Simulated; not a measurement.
# 3-layer Cl-GeGe-Cl chair (AA) in a perpendicular field, part 2 of 3

Aim: how the 3-layer Cl-GeGe-Cl chair (AA) screens a field along its normal, and what the field does to its bands. A positive field points along +c.

Plane-wave DFT, PBE-D3(BJ), built-in PAW (the session's first sound run).

So far. Step 2 (Relaxation): The lattice constant a goes from 3.960 to 4.146 Å.

**3. Atoms held, field 0, start network**

A sawtooth potential applies the field, turning back in the middle of the vacuum. With the dipole correction the typed value is the field outside the slab. The induced dipole is small, so the SCF threshold is tight.

The cell differs from the one that the last finished run ended in (c 74.820 → 38.742 Å).

Contents of input.yaml:

```yaml
crystal:
  lattice:
    - [4.1462144274, 0.0, 0.0]
    - [-2.0731072137, 3.5907270237, 0.0]
    - [0.0, 0.0, 38.7421964355]
  atoms:
    - { symbol: Cl, position: [0.6666666667, 0.3333333333, 0.2323048466] }
    - { symbol: Ge, position: [0.6666666667, 0.3333333333, 0.2885457416] }
    - { symbol: Ge, position: [0.3333333333, 0.6666666667, 0.3064016071] }
    - { symbol: Cl, position: [0.3333333333, 0.6666666667, 0.3626342423] }
    - { symbol: Cl, position: [0.6666666667, 0.3333333333, 0.4348558793] }
    - { symbol: Ge, position: [0.6666666667, 0.3333333333, 0.4910887241] }
    - { symbol: Ge, position: [0.3333333333, 0.6666666667, 0.5089112759] }
    - { symbol: Cl, position: [0.3333333333, 0.6666666667, 0.5651441207] }
    - { symbol: Cl, position: [0.6666666667, 0.3333333333, 0.6373657577] }
    - { symbol: Ge, position: [0.6666666667, 0.3333333333, 0.6935983929] }
    - { symbol: Ge, position: [0.3333333333, 0.6666666667, 0.7114542584] }
    - { symbol: Cl, position: [0.3333333333, 0.6666666667, 0.7676951534] }
kpoints:
  mp_grid: { grid: [12, 12, 1] }
  band_path:
    path: [[0, 0, 0], [0.5, 0, 0], [0.33333333, 0.33333333, 0], [0, 0, 0]]
    npoints: 16
hamiltonian:
  xc: pbe
  dispersion: d3bj
scf:
  occupations: { method: fermi_dirac, width: 0.02585 }
  convergence: { dr2_threshold: 1.0e-10 }
efield:
  axis: 3
  dipole_correction: true
  ramp_position: 0.97
  ramp_width: 0.06
  amplitude: 0
output:
  dos: { projected: true, e_range: [-6, 5] }
  bader: true
  write_potential: true
  write_density: true
  volumetric_format: npy
  elf: true
```

The run is started by

```sh
> dft run input.yaml --threads 4 --pin off --max-ram 12288MiB --backend cpu --events-out ev --progress --plain --runs-dir out
```

Numbers of over 12 decimals in the logs are rounded to 6 here.

Output:

```text
[...]
Crystal: 12 atoms, lattice volume = 576.791 Å³
Basis set: ecut = 420 eV, 11103 PW (Γ)
Bands: 76, of which v1, the nominal top of the filled ones, is band 63 counted from 1 (62 counted from 0)
Symmetry: 6 space group operations
k-points: 19 of 144 (time reversal used)
[...]
SCF iter   1: F=—  HF=-32255.598779 eV  |F-HF|=—  |Δ(HF+E_count)|=         —  Δρ=1.65e-3  dr2=3.72e-2  ethr=1.77e-3  p=-0.000 e·Å  D=-3.85e-14 V/Å  ΔV_dip=0.00 eV  dr2_dipole=5.41e-10  V_vac-E_F(+/−)=6.37/6.37 eV  ⟨swp⟩=6.9  Hψ=5810  notcnv=0  defer=3
efield: sawtooth ramp at fractional position 0.9700 (set: `efield.ramp_position`, or a place that a band, a saddle search or an elastic batch's reference lends), width 0.0600; the density the first Hamiltonian is built on has a dipole p = -0.000 e·Å; the dipole correction subtracts the counter field D = -3.85e-14 V/Å, which shifts the + side's vacuum level by +0.00 eV against the − side's; the planar-averaged density in the ramp window peaks in size at 5.5e-6 e/Å³
[...]
SCF iter   2: F=—  HF=-32255.608538 eV  |F-HF|=—  |Δ(HF+E_count)|=   9.76e-3  Δρ=1.80e-3  dr2=8.21e-2  ethr=2.95e-5  p=-0.000 e·Å  D=-3.52e-6 V/Å  ΔV_dip=0.00 eV  dr2_dipole=4.86e-9  V_vac-E_F(+/−)=5.77/5.77 eV  ⟨swp⟩=3.4  Hψ=3161  notcnv=0  defer=97
[...]
SCF iter  12: F=-32255.590089 eV  HF=-32255.590089 eV  |F-HF|=2.18e-10  |Δ(HF+E_count)|=  1.82e-11  Δρ=2.79e-8  dr2=1.19e-11  ethr=1.00e-12  p=-0.000 e·Å  D=-4.84e-8 V/Å  ΔV_dip=0.00 eV  dr2_dipole=1.15e-13  V_vac-E_F(+/−)=6.08/6.08 eV  ⟨swp⟩=9.2  Hψ=3665  notcnv=0
SCF 1 converged in 12 iterations: F = -32255.590089 eV  dr2 = 1.19e-11
[...]
NSCF: frozen V_eff on 49 k-points
efield: sawtooth ramp at fractional position 0.9700 (kept from the solve that this one continues, or follows in the run), width 0.0600; the density the first Hamiltonian is built on has a dipole p = -0.000 e·Å; the dipole correction subtracts the counter field D = -4.84e-8 V/Å, which shifts the + side's vacuum level by +0.00 eV against the − side's; the planar-averaged density in the ramp window peaks in size at 4.5e-6 e/Å³
[...]
SCF converged after 12 iterations
Free energy (F): -32255.590089 eV
[...]
Internal energy: -32255.589579 eV  (E = F + TS)
E sigma→0 (E₀):  -32255.589834 eV
Entropy (-TS):   -0.000510 eV (-0.042 meV/atom)
Fermi energy:    -0.446410 eV
Dipole field:    D = 0.000000 V/Å  (p = 0.000001 e·Å, saw-weighted, corrected)
Work function:   Φ+ = 6.0810 eV   Φ− = 6.0810 eV
Levels:          The Fermi level and band energies are counted from a zero that moves with the ramp; work functions are not
[...]
--- Band table (eV; the first three rows and the last of 19) ---
  k-point 0: bands = [... 59 lower, -0.5436, -0.5436, -0.5236, -0.5236, -0.3843, -0.3692, -0.3623, 1.2921, ... 9 higher]
  k-point 1: bands = [... 59 lower, -1.3818, -0.6762, -0.6464, -0.6231, 0.5547, 0.5709, 0.5819, 1.3794, ... 9 higher]
  k-point 2: bands = [... 59 lower, -2.0004, -0.9156, -0.8764, -0.8442, 1.2181, 1.2415, 1.2584, 1.6052, ... 9 higher]
  k-point 18: bands = [... 59 lower, -2.8009, -2.3744, -2.2391, -2.1246, 3.0675, 3.0675, 3.1958, 3.1958, ... 9 higher]
--- Bader charges: 12 sites ---
  site symbol  charge [e]  shift [e]
     0     Cl     -0.4945     0.0025
     1     Ge      0.4941     0.0025
     2     Ge      0.4928     0.0025
     3     Cl     -0.4923     0.0025
     4     Cl     -0.4924     0.0025
     5     Ge      0.4924     0.0025
     6     Ge      0.4924     0.0025
     7     Cl     -0.4924     0.0025
     8     Cl     -0.4923     0.0025
     9     Ge      0.4928     0.0025
    10     Ge      0.4941     0.0025
    11     Cl     -0.4945     0.0025
  estimated error of the sums over rays = 2.2e-4 e
```

Elapsed: 1.8 min, on 4 threads of Arm Neoverse V1, shared host; peak memory 2.2 GiB.

The column dr2 measures how far the density is from self-consistency, as an energy; F and HF (Harris–Foulkes) agree once it is small.

This step gave:

```yaml
energy_at_zero_smearing: -32255.5898 eV
dipole_along_the_normal: 7.04e-7 e·Å
gap_along_the_path: 0.1392 eV
smallest_direct_gap_along_the_path: 0.1392 eV
ionisation_energy_upper_face: 6.158 eV
electron_affinity_upper_face: 6.019 eV
gap_the_smaller_of_path_and_mesh: 0.1392 eV
```

Running mean over a fixed 2.7 Å (it still follows the layers) of the planar mean; the ramp of the sawtooth is left out. The electron's electrostatic potential energy less the Fermi level by z:

```tsv
z (Å)	electron's electrostatic potential energy less the Fermi level (eV)
4	6.08
5	6.08
6	6.07
7	5.74
8	3.32
9	1.77
10	-1.43
11	-3.88
12	-3.97
13	-1.61
14	1.61
15	2.58
16	2.52
17	1.38
18	-1.95
19	-4.13
20	-3.71
21	-1.09
22	1.88
23	2.64
24	2.43
25	0.962
26	-2.40
27	-4.32
28	-3.41
29	-0.511
30	2.17
31	4.01
32	5.95
33	6.08
34	6.08
35	6.08
```

The density of states has structure finer than the step of the table below, so its rows give means over 0.2 eV, whole bins alone (the curve runs from -6 to 2.05 eV). Peaks (eV: height): -4.29: 22.3, -4.10: 24.1, -2.86: 25.3, -2.69: 26.3, -2.47: 32.1, -2.39: 33.1, -2.33: 33.8.

Density of states against energy, zero at the Fermi level of the run, which the smearing sets inside the gap; means over each step:

```tsv
energy (eV)	density of states (states/eV a cell)
-5.8	0.725
-5.6	0
-5.4	0
-5.2	0
-5.0	0
-4.8	0
-4.6	0.389
-4.4	11.3
-4.2	12.9
-4.0	16.1
-3.8	13.5
-3.6	9.45
-3.4	8.39
-3.2	8.19
-3.0	10.2
-2.8	15.2
-2.6	23.9
-2.4	29.9
-2.2	10.6
-2.0	3.21
-1.8	3.29
-1.6	4.85
-1.4	5.03
-1.2	5.96
-1.0	6.55
-0.8	3.81
-0.6	2.68
-0.4	2.03
-0.2	1.33
0.0	0.0257
0.2	0.0354
0.4	0.0920
0.6	0.148
0.8	0.205
1.0	0.312
1.2	0.486
1.4	1.66
1.6	3.37
1.8	5.33
```

Projected DOS per atom over height of the atomic layer and energy from the Fermi level. Layers: Cl Ge Ge Cl Cl Ge Ge Cl Cl Ge Ge Cl from below.

Ten even steps from '0' (0.00 states/eV) to '9' (4.49 states/eV), each cell a mean:
```
011001100110
000000000000
000000000000
000000000000
000000000000
000000000000
000000000000
000000000000
111111111111
100110011001
000000000000
200230032002
900990099009
400440044004
111111111111
211221122112
322331133223
111221122111
000000000000
000000000000
000000000000
000000000000
```
Columns: height of the atomic layer (Å) from 9 to 29.7 (not evenly spaced); rows upwards: energy from the Fermi level (eV) from -5.96 to 2.05.

Electronic bands along the path, in eV, zero at the Fermi level of the run, which the smearing sets inside the gap:

```tsv
point	band 60	band 61	band 62	band 63	band 64	band 65	band 66	band 67
Γ	-0.10	-0.10	-0.08	-0.08	0.06	0.08	0.08	1.74
halfway	-1.95	-0.72	-0.67	-0.62	1.68	1.72	1.75	2.36
M	-2.34	-1.08	-1.00	-0.94	1.28	1.33	1.37	3.21
halfway	-2.37	-1.61	-1.50	-1.42	2.69	2.78	2.86	3.49
K	-2.35	-1.93	-1.79	-1.68	3.51	3.51	3.64	3.64
halfway	-2.01	-1.13	-1.06	-0.99	2.51	2.56	2.60	2.90
Γ	-0.10	-0.10	-0.08	-0.08	0.06	0.08	0.08	1.74
```

Electrostatic potential energy in the ca plane at fractional y = 0.333, with atoms of Cl and Ge within 0.2 Å of it. With pseudopotentials it is smooth inside the atoms' cores, unlike the true potential.

Values in eV, 6 rows by 16 columns, each cell a mean:
```
  6   6   6   6   6   5  -1  -5  -4 -12   0   4   5   5  -3  -4
  6   6   6   6   6   4 -25 -35 -20 -37  -5   4   5   4 -31 -30
  6   6   6   6   6   5 -19 -29 -16 -32  -3   4   5   4 -25 -24
  6   6   6   6   6   5   3   1  -1  -6   1   4   5   5   2   1
  6   6   6   6   6   6   6   5   3  -1   0   3   4   5   5   5
  6   6   6   6   6   6   5   5   3   0   0   3   4   5   5   4
```
Columns run along c (16.0 Å, from fractional 0.05 to 0.47 of the cell; values clipped at the 3rd and 97th percentile), rows up along a (4.1 Å). Atoms in or near the plane, at fractional coordinates: Cl at (0.23, 0.67), Ge at (0.29, 0.67), Cl at (0.43, 0.67).

ELF in the ca plane at fractional y = 0.333, with atoms of Cl and Ge within 0.2 Å of it. It is the smooth field of the valence electrons, not physical close to the nuclei.

Ten even steps from '0' (0.00) to '9' (0.89), each cell a mean:
```
00000000000000025899862246775101343100489974
00000000000000137999985333455200010002799997
00000000000000147987786310144200000004898788
00000000000000147973587300034200000004896378
00000000000000147998886311244200000004898788
00000000000000136999985334555200111002799997
00000000000000024788852246774101454200378874
00000000000000001344310136764213687510034431
00000000000000000000000024553225788620000000
00000000000000000000000025553225788620000000
00000000000000002455420146764113677410035531
```
Columns run along c (16.0 Å, from fractional 0.05 to 0.47 of the cell), rows up along a (4.1 Å). Atoms in or near the plane, at fractional coordinates: Cl at (0.23, 0.67), Ge at (0.29, 0.67), Cl at (0.43, 0.67).

Valence density in the ca plane at fractional y = 0.333, with atoms of Cl and Ge within 0.2 Å of it. It is the smooth field of the valence electrons, not physical close to the nuclei.

Ten steps, logarithmic in the rise over the least value, from '0' (0 e/Å³) to '9' (39 e/Å³), each cell a mean:
```
00000000000000000011100011110000000000001110
00000000000000000123221123210000000000023321
00000000000000001233332258621000000000133332
00000000000000001231332379831000000000132132
00000000000000000233321257520000000000133332
00000000000000000122211122210000000000012221
00000000000000000011100001110000000000001100
00000000000000000000000000000000000000000000
00000000000000000000000000000000000000000000
00000000000000000000000000000000000000000000
00000000000000000000000000100000000000000000
```
Columns run along c (16.0 Å, from fractional 0.05 to 0.47 of the cell), rows up along a (4.1 Å). Atoms in or near the plane, at fractional coordinates: Cl at (0.23, 0.67), Ge at (0.29, 0.67), Cl at (0.43, 0.67).

The gap is 0.14 eV, with the valence edge 6.16 eV and the conduction edge 6.02 eV under the upper vacuum level.

**4. Single point, field 0.1 V/Å**

input.yaml: that of step 3 with these lines changed.

```diff
@@ -32,8 +32,6 @@
   dipole_correction: true
-  ramp_position: 0.97
-  ramp_width: 0.06
-  amplitude: 0
+  ramp_position: 0.967
+  ramp_width: 0.0661
+  amplitude: 0.1
 output:
-  dos: { projected: true, e_range: [-6, 5] }
-  bader: true
   write_potential: true
@@ -41,2 +39 @@
   volumetric_format: npy
-  elf: true
```

Output:

```text
[...]
Crystal: 12 atoms, lattice volume = 576.791 Å³
Basis set: ecut = 420 eV, 11103 PW (Γ)
Bands: 76, of which v1, the nominal top of the filled ones, is band 63 counted from 1 (62 counted from 0)
Symmetry: 6 space group operations
k-points: 19 of 144 (time reversal used)
[...]
k-point 0: bands = [... 59 lower, -0.5480, -0.5480, -0.4753, -0.4753, -0.4329, -0.3734, -0.3070, 1.2811, ... 9 higher]
  k-point 1: bands = [... 59 lower, -1.3240, -0.7171, -0.6507, -0.5767, 0.5078, 0.5670, 0.6348, 1.3675, ... 9 higher]
  k-point 2: bands = [... 59 lower, -1.9608, -0.9521, -0.8805, -0.8025, 1.1758, 1.2373, 1.3066, 1.5901, ... 9 higher]
  k-point 18: bands = [... 59 lower, -2.7723, -2.3924, -2.2402, -2.1045, 3.0445, 3.0544, 3.1901, 3.2024, ... 9 higher]
[key lines of the parts left out:]
SCF converged after 15 iterations
Free energy (F): -32255.598310 eV
Fermi energy:    -0.441326 eV
Dipole field:    D = 0.052029 V/Å  (p = 0.165846 e·Å, saw-weighted, corrected)
```

It took 74 s on 4 threads; peak memory 2 GiB.

The dipole is 0.166 e·Å, and the gap 0.042 eV.

**5. Atoms held, field -0.1 V/Å**

input.yaml: that of step 4 with these lines changed.

```diff
@@ -34,3 +34,3 @@
   ramp_width: 0.0661
-  amplitude: 0.1
+  amplitude: -0.1
 output:
```

Output:

```text
[...]
Crystal: 12 atoms, lattice volume = 576.791 Å³
Basis set: ecut = 420 eV, 11103 PW (Γ)
Bands: 76, of which v1, the nominal top of the filled ones, is band 63 counted from 1 (62 counted from 0)
Symmetry: 6 space group operations
k-points: 19 of 144 (time reversal used)
[...]
k-point 0: bands = [... 59 lower, -0.5478, -0.5478, -0.4751, -0.4751, -0.4327, -0.3732, -0.3068, 1.2813, ... 9 higher]
  k-point 1: bands = [... 59 lower, -1.3238, -0.7169, -0.6505, -0.5765, 0.5080, 0.5672, 0.6350, 1.3677, ... 9 higher]
  k-point 2: bands = [... 59 lower, -1.9606, -0.9520, -0.8803, -0.8023, 1.1760, 1.2375, 1.3067, 1.5903, ... 9 higher]
  k-point 18: bands = [... 59 lower, -2.7721, -2.3922, -2.2400, -2.1043, 3.0447, 3.0546, 3.1903, 3.2026, ... 9 higher]
[key lines of the parts left out:]
SCF converged after 15 iterations
Free energy (F): -32255.598310 eV
Fermi energy:    -0.441140 eV
Dipole field:    D = -0.052029 V/Å  (p = -0.165846 e·Å, saw-weighted, corrected)
```

Elapsed: 74 s, on 4 threads; peak memory 2 GiB.

The dipole is -0.166 e·Å, and the gap 0.042 eV.

**6. Atoms held, field 0.2 V/Å**

input.yaml: that of step 5 with these lines changed.

```diff
@@ -34,3 +34,3 @@
   ramp_width: 0.0661
-  amplitude: -0.1
+  amplitude: 0.2
 output:
```

Output:

```text
[...]
Crystal: 12 atoms, lattice volume = 576.791 Å³
Basis set: ecut = 420 eV, 11103 PW (Γ)
Bands: 76, of which v1, the nominal top of the filled ones, is band 63 counted from 1 (62 counted from 0)
Symmetry: 6 space group operations
k-points: 19 of 144 (time reversal used)
[...]
k-point 0: bands = [... 59 lower, -0.5435, -0.5435, -0.4740, -0.4330, -0.4330, -0.3682, -0.2660, 1.2604, ... 9 higher]
  k-point 1: bands = [... 59 lower, -1.2784, -0.7604, -0.6464, -0.5344, 0.4664, 0.5721, 0.6755, 1.3450, ... 9 higher]
  k-point 2: bands = [... 59 lower, -1.9148, -0.9947, -0.8767, -0.7605, 1.1349, 1.2421, 1.3466, 1.5631, ... 9 higher]
  k-point 18: bands = [... 59 lower, -2.7282, -2.4233, -2.2387, -2.0714, 3.0079, 3.0297, 3.1885, 3.2082, ... 9 higher]
[key lines of the parts left out:]
SCF converged after 14 iterations
Free energy (F): -32255.623371 eV
Fermi energy:    -0.425564 eV
Dipole field:    D = 0.105127 V/Å  (p = 0.335096 e·Å, saw-weighted, corrected)
```

It took 77 s on 4 threads; peak memory 2 GiB; 4.9 min of CPU time.

The dipole is 0.335 e·Å.

**7. Atoms held, field -0.2 V/Å**

input.yaml: that of step 6 with these lines changed.

```diff
@@ -34,3 +34,3 @@
   ramp_width: 0.0661
-  amplitude: 0.2
+  amplitude: -0.2
 output:
```

Output:

```text
[...]
Crystal: 12 atoms, lattice volume = 576.791 Å³
Basis set: ecut = 420 eV, 11103 PW (Γ)
Bands: 76, of which v1, the nominal top of the filled ones, is band 63 counted from 1 (62 counted from 0)
Symmetry: 6 space group operations
k-points: 19 of 144 (time reversal used)
[...]
k-point 0: bands = [... 59 lower, -0.5431, -0.5431, -0.4737, -0.4326, -0.4326, -0.3678, -0.2656, 1.2607, ... 9 higher]
  k-point 1: bands = [... 59 lower, -1.2781, -0.7600, -0.6460, -0.5341, 0.4668, 0.5725, 0.6759, 1.3454, ... 9 higher]
  k-point 2: bands = [... 59 lower, -1.9144, -0.9943, -0.8763, -0.7602, 1.1352, 1.2425, 1.3470, 1.5635, ... 9 higher]
  k-point 18: bands = [... 59 lower, -2.7278, -2.4229, -2.2383, -2.0710, 3.0083, 3.0301, 3.1889, 3.2086, ... 9 higher]
[key lines of the parts left out:]
SCF converged after 14 iterations
Free energy (F): -32255.623371 eV
Fermi energy:    -0.425197 eV
Dipole field:    D = -0.105126 V/Å  (p = -0.335095 e·Å, saw-weighted, corrected)
```

It took 75 s on 4 threads; peak memory 2 GiB; 4.9 min of CPU time.

The dipole is -0.335 e·Å.

**8. Atoms held, field 0.35 V/Å**

input.yaml: that of step 7 with these lines changed.

```diff
@@ -32,6 +32,8 @@
   dipole_correction: true
-  ramp_position: 0.967
-  ramp_width: 0.0661
-  amplitude: -0.2
+  ramp_position: 0.9518
+  ramp_width: 0.0963
+  amplitude: 0.35
 output:
+  dos: { projected: true, e_range: [-6, 5] }
+  bader: true
   write_potential: true
@@ -39 +41,2 @@
   volumetric_format: npy
+  elf: true
```

Output:

```text
[...]
Crystal: 12 atoms, lattice volume = 576.791 Å³
Basis set: ecut = 420 eV, 11103 PW (Γ)
Bands: 76, of which v1, the nominal top of the filled ones, is band 63 counted from 1 (62 counted from 0)
Symmetry: 6 space group operations
k-points: 19 of 144 (time reversal used)
[...]
0     Cl     -0.5142     0.0025
     1     Ge      0.4876     0.0025
     2     Ge      0.4941     0.0025
     3     Cl     -0.4833     0.0025
     4     Cl     -0.5007     0.0025
     5     Ge      0.4891     0.0025
     6     Ge      0.4930     0.0025
     7     Cl     -0.4881     0.0025
     8     Cl     -0.4964     0.0025
     9     Ge      0.4928     0.0025
    10     Ge      0.5002     0.0025
    11     Cl     -0.4739     0.0025
  estimated error of the sums over rays = 2.2e-4 e
[key lines of the parts left out:]
SCF converged after 17 iterations
Free energy (F): -32255.691470 eV
Fermi energy:    -0.286288 eV
Dipole field:    D = 0.178758 V/Å  (p = 0.569799 e·Å, saw-weighted, corrected)
```

Run time: 1.9 min. Hardware: 4 threads; peak memory 2.2 GiB.

The dipole is 0.570 e·Å.

**9. Response, atoms held**

This step: plane-wave DFT, PBE-D3(BJ), built-in PAW; response to a field along the normal, atoms held.

The dipoles give the slope, and the difference of two potentials shows where the field is screened.

This step gave:

| Quantity | Value |
| --- | --- |
| equivalent conductor thickness p/(ε₀AE) | 20.16 Å |
| distance between the outer atoms | 20.74 Å |

Dipole of the cell against applied field:

```tsv
applied field (V/Å)	dipole of the cell (e·Å)
-0.200	-0.335
-0.100	-0.166
0.000	7.0e-7
0.100	0.166
0.200	0.335
0.350	0.570
```

Local field over the applied field, running mean. From the potentials at -0.1 and 0.1 V/Å; running mean over 2.5 Å. The local field over applied field by z:

```tsv
z (Å)	local field over applied field
5	0.999
6	0.991
7	0.903
8	0.619
9	0.330
10	0.206
11	0.127
12	0.0481
13	0.0403
14	0.0844
15	0.137
16	0.136
17	0.0847
18	0.0525
19	0.0395
20	0.0390
21	0.0592
22	0.0981
23	0.142
24	0.128
25	0.0708
26	0.0322
27	0.0708
28	0.145
29	0.226
30	0.392
31	0.701
32	0.944
33	0.995
34	1.000
```

The induced electron density oscillates, so the rows of the table below give means over windows of 1 Å about each position, cut where the curve ends. Its maxima inside the range that stand out by 2 % of the span (Å: e/Å³ per V/Å): 8.3: 0.00386, 9.5: 2.6e-4, 11.0: 0.00249, 13.1: 2.3e-4, 13.9: 1.1e-4, 16.2: 0.00104, 18.8: 7.7e-4, 20.8: 3.1e-4, 24.0: 0.00108, 25.1: 1.5e-4, 26.5: 9.1e-4, 28.7: 0.00116, 29.6: 2.4e-5. Its minima: 9.2: -2.4e-5, 10.0: -0.00116, 12.2: -9.1e-4, 13.6: -1.5e-4, 14.8: -0.00108, 17.9: -3.1e-4, 19.9: -7.7e-4, 22.5: -0.00104, 24.8: -1.1e-4, 25.7: -2.3e-4, 27.7: -0.00249, 29.3: -2.6e-4, 30.4: -0.00386.

Electrons, planar mean, per unit field. The induced electron density by z; means over each step:

```tsv
z (Å)	induced electron density (e/Å³ per V/Å)
5	2.9e-6
6	4.5e-5
7	5.5e-4
8	0.00295
9	1.0e-3
10	-6.2e-4
11	0.00169
12	-3.9e-4
13	4.3e-5
14	-2.1e-4
15	-7.0e-4
16	7.4e-4
17	1.5e-4
18	-1.1e-4
19	4.3e-4
20	-4.7e-4
21	1.4e-4
22	-3.7e-4
23	-4.6e-4
24	8.2e-4
25	4.8e-5
26	1.3e-4
27	-1.4e-4
28	-0.00121
29	4.6e-4
30	-0.00190
31	-0.00228
32	-3.0e-4
33	-2.3e-5
34	-1.6e-6
```

The smaller of the gaps on the path and on the k-mesh, counted as 0 under 0.03 eV. Gap against applied field:

```tsv
applied field (V/Å)	gap (eV)
-0.200	0
-0.100	0.0424
0.000	0.139
0.100	0.0424
0.200	0
0.350	0
```

By hand: between -0.1 and 0.1 V/Å the dipole changes by 0.3317 e·Å, a slope of 1.658 e·Å²/V. A perfect conductor of thickness t has p = ε₀AEt, so t = 180.95 × 1.658 / 14.888 = 20.16 Å (e/ε₀ = 180.95 V·Å, A in Å²).

The induced dipole is that of a conductor 20.16 Å thick.

(Continued in part 3 of 3.)

[Logs are printed without paths, hosts, clocks, repeated set-up lines and the standing remarks that a program may print on its own settings, such as how far it seeks lower states.]

[Hosts, paths, dates, database ids (printed as entryN), source tags and the programs' standing remarks are cut or masked in the printed files.]

[Maps of the electrostatic potential energy from the program leave out the sawtooth potential of an applied field or a dipole correction, so their vacuum need not be flat; planar profiles and work functions include it.]

[The density of states shown here was stored with 400 of the rows of the run's finer table, so its peaks can read low, often by over a quarter, or be missed, and its means over a window can be off by a tenth or more.]
